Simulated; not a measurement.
## Grüneisen parameters and expansion of B2O (hypothetical, Fm-3m)

Aim: how the vibrations of B2O (hypothetical) shift with volume, and the expansion that follows. The crystal structure is hypothetical: it was made by swapping elements on a known structure type.

Main program and level: unnamed code; DFT PBEsol, scalar-relativistic, plane waves, PAW.

## (1) Set-up

The structure is cubic, space group Fm-3m (No. 225). The conventional cell has a = 3.860 Å, b = 3.860 Å, c = 3.860 Å, α = 90.00°, β = 90.00°, γ = 90.00°. B has 4 O at 1.67 Å and 6 B at 1.93 Å nearest. Nearest to O lie 8 B at 1.67 Å. Farther neighbours and most contacts between anions are not listed.

## (2) A first coarse run

Before spending time, one coarse run tells the gap and the pressure of the starting cell.

Input file input.yaml:

```yaml
crystal:
  lattice:
    - [0.0, 1.92978, 1.92978]
    - [1.92978, 0.0, 1.92978]
    - [1.92978, 1.92978, 0.0]
  atoms:
    - { symbol: B, position: [0.25, 0.25, 0.25] }
    - { symbol: B, position: [0.75, 0.75, 0.75] }
    - { symbol: O, position: [0.0, 0.0, 0.0] }
kpoints:
  mp_grid: { grid: [8, 8, 8] }
hamiltonian:
  xc: pbesol
scf:
  occupations: { method: gaussian, width: 0.1 }
output:
  forces: true
  stress: true
  eigenvalues: true
```

The run is started by

```sh
$ dft run input.yaml --threads 4 --pin off --max-ram 8192MiB --backend cpu --events-out ev --progress --plain --runs-dir out
```

Numbers of over 12 decimals in the logs are rounded to 6 here.

Output:

```text
Engine: dft, aarch64-unknown-linux-gnu
Pseudopotentials: kind: paw
Pseudopotential: B, paw, valence charge 3, recommended cutoff 420 eV (normal), B.paw
Pseudopotential: O, paw, valence charge 6, recommended cutoff 420 eV (normal), O.paw
Functional definition: PBEsol
  exchange = pbesol_x
  correlation = pbesol_c
Crystal: 3 atoms, lattice volume = 14.373 Å³
Basis set: ecut = 420 eV, 283 PW (Γ), exchange–correlation on 40×40×40 points (8 copies of the dense FFT grid, shifted against one another)
Bands: 10, of which v1, the nominal top of the filled ones, is band 6 counted from 1 (5 counted from 0)
Symmetry: 48 space group operations
Space group: Fm-3m (ITA 225), of the structure as read, at distance tolerance 2.4e-5 Å
k-points: 29 of 512
Non-local potential: B, projectors of the file, l = 0: 2, l = 1: 2, l = 2: 1
Non-local potential: O, projectors of the file, l = 0: 2, l = 1: 2, l = 2: 1
PAW form: soft (Blöchl's): semilocal exchange-correlation on the pseudo side does not see the compensation charge
PAW frozen core: B, regenerated for the run's functional, and the local potential with it (the file was generated under x = pbe(κ = 0.804, μ = 0.219515), c = pbe(β = 0.066725))
PAW frozen core: O, regenerated for the run's functional, and the local potential with it (the file was generated under x = pbe(κ = 0.804, μ = 0.219515), c = pbe(β = 0.066725))
PAW one-centre angular grid: B, 110 points (default); XC on 64 Gauss nodes
PAW one-centre angular grid: O, 110 points (default); XC on 64 Gauss nodes
Initial density: superposition of atomic densities (neutral atoms: chi_scale 0, normalization atom), corrected by the library's trained network
Initial wavefunctions: pseudopotential atomic-orbital guess
Functional: x = pbesol(κ = 0.804, μ = 0.123457), c = pbesol(β = 0.046)
SCF iter   1: F=—  HF=-852.145895 eV  |F-HF|=—  |Δ(HF+E_count)|=         —  Δρ=7.32e-2  dr2=6.50e-1  ethr=1.77e-3  ⟨swp⟩=4.8  Hψ=1673  notcnv=0
preconditioner: auto → none  [metal: Δε(μ)=0.078 eV  Ē_g=16.728 eV  σ=0.100 eV  W_gap=0.42  n_scr=0 (ndim 8)  ℏωp=33.9 eV  f_vac=0.000  D(μ)=1.48/eV (n_scr^D=14)]
SCF iter   2: F=—  HF=-851.986446 eV  |F-HF|=—  |Δ(HF+E_count)|=   1.59e-1  Δρ=2.77e-2  dr2=1.03e-1  ethr=1.77e-3  ⟨swp⟩=2.0  Hψ=625  notcnv=0  defer=3
SCF iter   3: F=—  HF=-851.954955 eV  |F-HF|=—  |Δ(HF+E_count)|=   3.15e-2  Δρ=3.15e-3  dr2=7.91e-4  ethr=8.62e-4  ⟨swp⟩=2.7  Hψ=513  notcnv=0  defer=3
SCF iter   4: F=—  HF=-851.954720 eV  |F-HF|=—  |Δ(HF+E_count)|=   2.35e-4  Δρ=3.18e-4  dr2=1.05e-5  ethr=6.60e-6  ⟨swp⟩=2.2  Hψ=424  notcnv=0  defer=3
SCF iter   5: F=—  HF=-851.954718 eV  |F-HF|=—  |Δ(HF+E_count)|=   1.56e-6  Δρ=2.27e-5  dr2=3.19e-8  ethr=8.79e-8  ⟨swp⟩=2.3  Hψ=425  notcnv=0  defer=3
SCF iter   6: F=-851.954718 eV  HF=-851.954718 eV  |F-HF|=1.81e-11  |Δ(HF+E_count)|=   3.95e-9  Δρ=8.81e-7  dr2=5.77e-11  ethr=2.66e-10  ⟨swp⟩=3.1  Hψ=1087  notcnv=0
SCF 1 converged in 6 iterations: F = -851.954718 eV  dr2 = 5.77e-11
  greatest PAW one-centre occupation: 0.925 electrons in one spin orbital (limit 2), on the O atom at site 2 (counted from 0), in its partial waves of l = 0
SCF converged after 6 iterations
Free energy (F): -851.954718 eV
Harris-Foulkes:  -851.954718 eV  (|F-HF|=1.81e-11)
Internal energy: -851.949441 eV  (E = F + TS)
E sigma→0 (E₀):  -851.952080 eV
Entropy (-TS):   -0.005277 eV (-1.759 meV/atom)
Fermi energy:    18.716828 eV
--- Per-component energies (eV) ---
  E_band       = 75.408795
  E_kinetic    = 299.211690
  E_local      = -266.606174  (includes V_loc(G=0)·N_el)
  E_nonlocal   = 74.043391
  E_hartree    = 94.580887
  E_xc         = -144.776758
  E_vxc        = -180.216619  (∫ρ·V_xc dr)
  E_paw        = -302.314826  (= ΣΔE_a)
  E_vpaw       = -40.187346  (= ΣTr[D̂ρ^β])
  E_aug_tail   = 0.002166  (compensation charges beyond the density's cutoff)
  E_ewald      = -606.154527
  E_core_change = 0.064710  (= ΣΔE_core)
  E_smearing   = -0.005277  (= −TS)
  E_closure    = 0.000000  (closes the sum)
  Σ components = -851.954718   (vs F -851.954718, Δ=0.00e0)
--- Forces (eV/Å), atoms counted from 1 ---
  atom   1  B      0.00000000     0.00000000     0.00000000
  atom   2  B      0.00000000    -0.00000000     0.00000000
  atom   3  O     -0.00000000     0.00000000     0.00000000
  max |Σ_I F_I| component: 6.66e-16 eV/Å
--- Stress (GPa, compression-positive) ---
      209.045706      -0.000000       0.000000
        0.000000     209.045706       0.000000
       -0.000000      -0.000000     209.045706
  P = ⅓ Tr σ = 209.0457 GPa (2090.457 kbar)
--- Band table (eV; the first three rows and the last of 29) ---
  k-point 0: bands = ["-11.0067", "8.3820", "8.3820", "8.3820", "13.0101", "16.7363", "16.7363", "16.7363", "28.0964", "28.0964"]
  k-point 1: bands = ["-10.7566", "6.5794", "8.0971", "8.0971", "13.8994", "17.2600", "17.2600", "17.3999", "26.8240", "26.8240"]
  k-point 2: bands = ["-10.0663", "3.5925", "7.5261", "7.5261", "14.6988", "18.1578", "18.1578", "18.9474", "25.6631", "25.6631"]
  k-point 28: bands = ["-7.9314", "2.7622", "2.7622", "3.3523", "17.3550", "18.7407", "21.0506", "21.0506", "25.3664", "25.3664"]
```

Elapsed: 0.26 s, on 4 threads of Arm Neoverse V2, shared host; peak memory 0.24 GiB; 0.59 s of CPU time.

Numbers from this step:

| Quantity | Value |
| --- | --- |
| pressure | 209.0 GPa |
| volume per atom | 4.791 Å³ |
| gap on the k-mesh | 0 eV |

The start is under 209 GPa at this level and looks like a metal on this mesh.

## (3) A loose first relaxation

The start is far from rest, so a relaxation with loose thresholds first brings it near the minimum.

Changes to input.yaml since step 2:

```diff
@@ -19 +19,6 @@
   eigenvalues: true
+relax:
+  adjacent_minimum: "off"
+  f_tol: 0.05
+  max_steps: 80
+  cell: { stress_tol: 0.5 }
```

Output:

```text
[...]
Crystal: 3 atoms, lattice volume = 14.373 Å³
Basis set: ecut = 420 eV, 283 PW (Γ), exchange–correlation on 40×40×40 points (8 copies of the dense FFT grid, shifted against one another)
Bands: 10, of which v1, the nominal top of the filled ones, is band 6 counted from 1 (5 counted from 0)
Symmetry: 48 space group operations
[...]
k-points: 29 of 512
[...]
SCF iter   1: F=—  HF=-852.145895 eV  |F-HF|=—  |Δ(HF+E_count)|=         —  Δρ=7.32e-2  dr2=6.50e-1  ethr=1.77e-3  ⟨swp⟩=4.8  Hψ=1673  notcnv=0
[...]
SCF iter   6: F=-851.954718 eV  HF=-851.954718 eV  |F-HF|=1.81e-11  |Δ(HF+E_count)|=   3.95e-9  Δρ=8.81e-7  dr2=5.77e-11  ethr=2.66e-10  ⟨swp⟩=3.1  Hψ=1087  notcnv=0
SCF 1 converged in 6 iterations: F = -851.954718 eV  dr2 = 5.77e-11
[...]
relax step   1: F+E_penalty+E_count = -851.95471826 eV  Δ(F+E_penalty+E_count) = +0.000e0 eV  max|allowed force component| = 2.220e-16 eV/Å  Δτ_max = 0.0000 Å  P = +209.046 GPa  Ω = 14.373 Å³  (6 SCF iters, dr2 threshold 1.00e-7 eV, accepted)
Crystal: 3 atoms, lattice volume = 16.579 Å³
Basis set: ecut = 420 eV, 331 PW (Γ), exchange–correlation on 40×40×40 points (8 copies of the dense FFT grid, shifted against one another)
[...]
iter 1 solved again at ethr=2.13e-4 eV; its pass at ethr=3.10e-3 eV (dr2=2.55e-2 eV) is discarded
[...]
SCF iter   6: F=-854.118330 eV  HF=-854.118330 eV  |F-HF|=1.42e-10  |Δ(HF+E_count)|=  6.45e-10  Δρ=1.53e-6  dr2=2.19e-10  ethr=2.68e-11  ⟨swp⟩=1.3  Hψ=786  notcnv=0
SCF 2 converged in 6 iterations: F = -854.118330 eV  dr2 = 2.19e-10
[...]
relax step   2: F+E_penalty+E_count = -854.11833002 eV  Δ(F+E_penalty+E_count) = -2.164e0 eV  max|allowed force component| = 3.947e-16 eV/Å  Δτ_max = 0.0000 Å  P = +115.907 GPa  Ω = 16.579 Å³  energy of the carried Pulay correction = -1.521e-2 eV  (6 SCF iters, dr2 threshold 3.00e-7 eV, accepted)
Crystal: 3 atoms, lattice volume = 19.001 Å³
Basis set: ecut = 420 eV, 339 PW (Γ), exchange–correlation on 40×40×40 points (8 copies of the dense FFT grid, shifted against one another)
[...]
SCF iter   6: F=-855.372387 eV  HF=-855.372387 eV  |F-HF|=1.11e-8  |Δ(HF+E_count)|=   1.34e-8  Δρ=1.01e-5  dr2=1.35e-8  ethr=5.78e-10  ⟨swp⟩=2.2  Hψ=956  notcnv=0
SCF 3 converged in 6 iterations: F = -855.372387 eV  dr2 = 1.35e-8
[...]
relax step   3: F+E_penalty+E_count = -855.37238693 eV  Δ(F+E_penalty+E_count) = -1.254e0 eV  max|allowed force component| = 3.146e-16 eV/Å  Δτ_max = 0.0000 Å  P = +57.430 GPa  Ω = 19.001 Å³  energy of the carried Pulay correction = -2.962e-2 eV  (6 SCF iters, dr2 threshold 3.00e-7 eV, accepted)
[... from here on, the SCF cycles and remarks between the steps are left out ...]
relax step   4: F+E_penalty+E_count = -855.98482923 eV  Δ(F+E_penalty+E_count) = -6.124e-1 eV  max|allowed force component| = 2.097e-16 eV/Å  Δτ_max = 0.0000 Å  P = +20.234 GPa  Ω = 21.718 Å³  energy of the carried Pulay correction = -4.353e-2 eV  (6 SCF iters, dr2 threshold 3.00e-7 eV, accepted)
relax step   5: F+E_penalty+E_count = -856.09789080 eV  Δ(F+E_penalty+E_count) = -1.131e-1 eV  max|allowed force component| = 3.115e-16 eV/Å  Δτ_max = 0.0000 Å  P = -3.971 GPa  Ω = 24.374 Å³  energy of the carried Pulay correction = -5.530e-2 eV  (6 SCF iters, dr2 threshold 3.00e-7 eV, accepted)
relax step   6: F+E_penalty+E_count = -856.10648875 eV  Δ(F+E_penalty+E_count) = -8.598e-3 eV  max|allowed force component| = 2.637e-16 eV/Å  Δτ_max = 0.0000 Å  P = -0.384 GPa  Ω = 23.895 Å³  energy of the carried Pulay correction = -5.329e-2 eV  (6 SCF iters, dr2 threshold 3.00e-7 eV, accepted)
relax step   7: F+E_penalty+E_count = -856.61192674 eV  Δ(F+E_penalty+E_count) = -5.054e-1 eV  max|allowed force component| = 2.560e-16 eV/Å  Δτ_max = 0.0000 Å  P = +18.132 GPa  Ω = 23.895 Å³  stress off target by 1.81e1 GPa  SCF on the basis re-selected at this cell (its energy is not comparable with the rows above)  (6 SCF iters)
relax step   8: F+E_penalty+E_count = -856.79765001 eV  Δ(F+E_penalty+E_count) = -1.857e-1 eV  max|allowed force component| = 2.498e-16 eV/Å  Δτ_max = 0.0000 Å  P = +5.887 GPa  Ω = 26.577 Å³  energy of the carried Pulay correction = -1.486e-2 eV  (6 SCF iters, dr2 threshold 3.00e-7 eV, accepted)
relax step   9: F+E_penalty+E_count = -856.76621613 eV  Δ(F+E_penalty+E_count) = +3.143e-2 eV  max|allowed force component| = 3.084e-16 eV/Å  Δτ_max = 0.0000 Å  P = -5.786 GPa  Ω = 29.752 Å³  energy of the carried Pulay correction = -3.888e-2 eV  (6 SCF iters, dr2 threshold 3.00e-7 eV, rejected (line search))
relax step  10: F+E_penalty+E_count = -856.81115066 eV  Δ(F+E_penalty+E_count) = -1.350e-2 eV  max|allowed force component| = 3.978e-16 eV/Å  Δτ_max = 0.0000 Å  P = -0.325 GPa  Ω = 28.089 Å³  energy of the carried Pulay correction = -2.684e-2 eV  (6 SCF iters, accepted)
[...]
SCF iter   6: F=-856.842290 eV  HF=-856.842290 eV  |F-HF|=4.55e-13  |Δ(HF+E_count)|=  9.09e-12  Δρ=3.43e-8  dr2=3.01e-13  ethr=1.00e-12  ⟨swp⟩=1.8  Hψ=747  notcnv=0
SCF 11 converged in 6 iterations: F = -856.842290 eV  dr2 = 3.01e-13
relax step  11: F+E_penalty+E_count = -856.84228959 eV  Δ(F+E_penalty+E_count) = -3.114e-2 eV  max|allowed force component| = 3.176e-16 eV/Å  Δτ_max = 0.0000 Å  P = +0.468 GPa  Ω = 28.089 Å³  stress off target by 4.68e-1 GPa  SCF on the basis re-selected at this cell (its energy is not comparable with the rows above)  (6 SCF iters)
[...]
SCF converged after 6 iterations
Free energy (F): -856.842290 eV
[...]
Internal energy: -856.831603 eV  (E = F + TS)
E sigma→0 (E₀):  -856.836946 eV
Entropy (-TS):   -0.010687 eV (-3.562 meV/atom)
Fermi energy:    7.727623 eV
[...]
--- Stress (GPa, compression-positive) ---
        0.467812       0.000000      -0.000000
        0.000000       0.467812      -0.000000
       -0.000000      -0.000000       0.467812
  P = ⅓ Tr σ = 0.4678 GPa (4.678 kbar)
--- Band table (eV; the first three rows and the last of 29) ---
[...]
--- Relaxed structure (9 steps of the walk, 8 accepted, 2 SCFs on fresh bases) ---
  F+E_penalty+E_count = -856.84228959 eV   max|allowed force component| = 3.176e-16 eV/Å   (the final SCF, on the basis selected at the relaxed cell)
  cell:  # Å, volume = 28.0885 Å³
    - [0, 2.412679, 2.412679]
    - [2.412679, 0, 2.412679]
    - [2.412679, 2.412679, 0]
  atoms:
    - { symbol: B, position: [0.25, 0.25, 0.25] }
    - { symbol: B, position: [0.750000, 0.750000, 0.750000] }
    - { symbol: O, position: [0, 0, 0] }
```

Elapsed: 2.3 s, on 4 threads; peak memory 0.27 GiB; 6.5 s of CPU time.

Relaxation path:

```tsv
step	energy less that of the first step (eV)	largest force component (eV/Å)	pressure (GPa)	volume (Å³)
1	0.0000	0.0000	209.05	14.37
2	-2.1636	0.0000	115.91	16.58
3	-3.4177	0.0000	57.43	19.00
4	-4.0301	0.0000	20.23	21.72
5	-4.1432	0.0000	-3.97	24.37
6	-4.1518	0.0000	-0.38	23.89
7*	-4.6572	0.0000	18.13	23.89
8	-4.8429	0.0000	5.89	26.58
9	-4.8115	0.0000	-5.79	29.75
10	-4.8564	0.0000	-0.32	28.09
11*	-4.8876	0.0000	0.47	28.09
```

Relaxation steps marked * repeat the geometry before them on a plane-wave basis chosen anew for their cell, so energy and pressure can jump there. Relaxation step 9 was tried and not accepted.

Forces are held to the 48 operations that the run works with; a distortion that breaks them can't arise in this run.

```tsv
cell as run	before	after	change
a (Å)	2.729	3.412	+25.0 %
b (Å)	2.729	3.412	+25.0 %
c (Å)	2.729	3.412	+25.0 %
volume (Å³/atom)	4.79	9.36	+95.4 %
```

Final coordinates:

```xyz
3
Lattice="0.0000 2.4127 2.4127 2.4127 0.0000 2.4127 2.4127 2.4127 0.0000" Properties=species:S:1:pos:R:3 pbc="T T T"
B     1.2063    1.2063    1.2063
B     3.6190    3.6190    3.6190
O     0.0000    0.0000    0.0000
```

This step gave:

* pressure: 0.4678 GPa
* volume per atom: 9.363 Å³

The relaxation ends with a pressure of 0.47 GPa.

(Part 1 of 4 ends here.)

[Logs are printed without paths, hosts, clocks, repeated set-up lines and the standing remarks that a program may print on its own settings, such as how far it seeks lower states.]

[Hosts, paths, dates, database ids (printed as entryN), source tags and the programs' standing remarks are cut or masked in the printed files.]

[A step with changed settings may run another functional than the one named; its input shows which.]

[Of the runs on displaced cells, only some may be shown.]
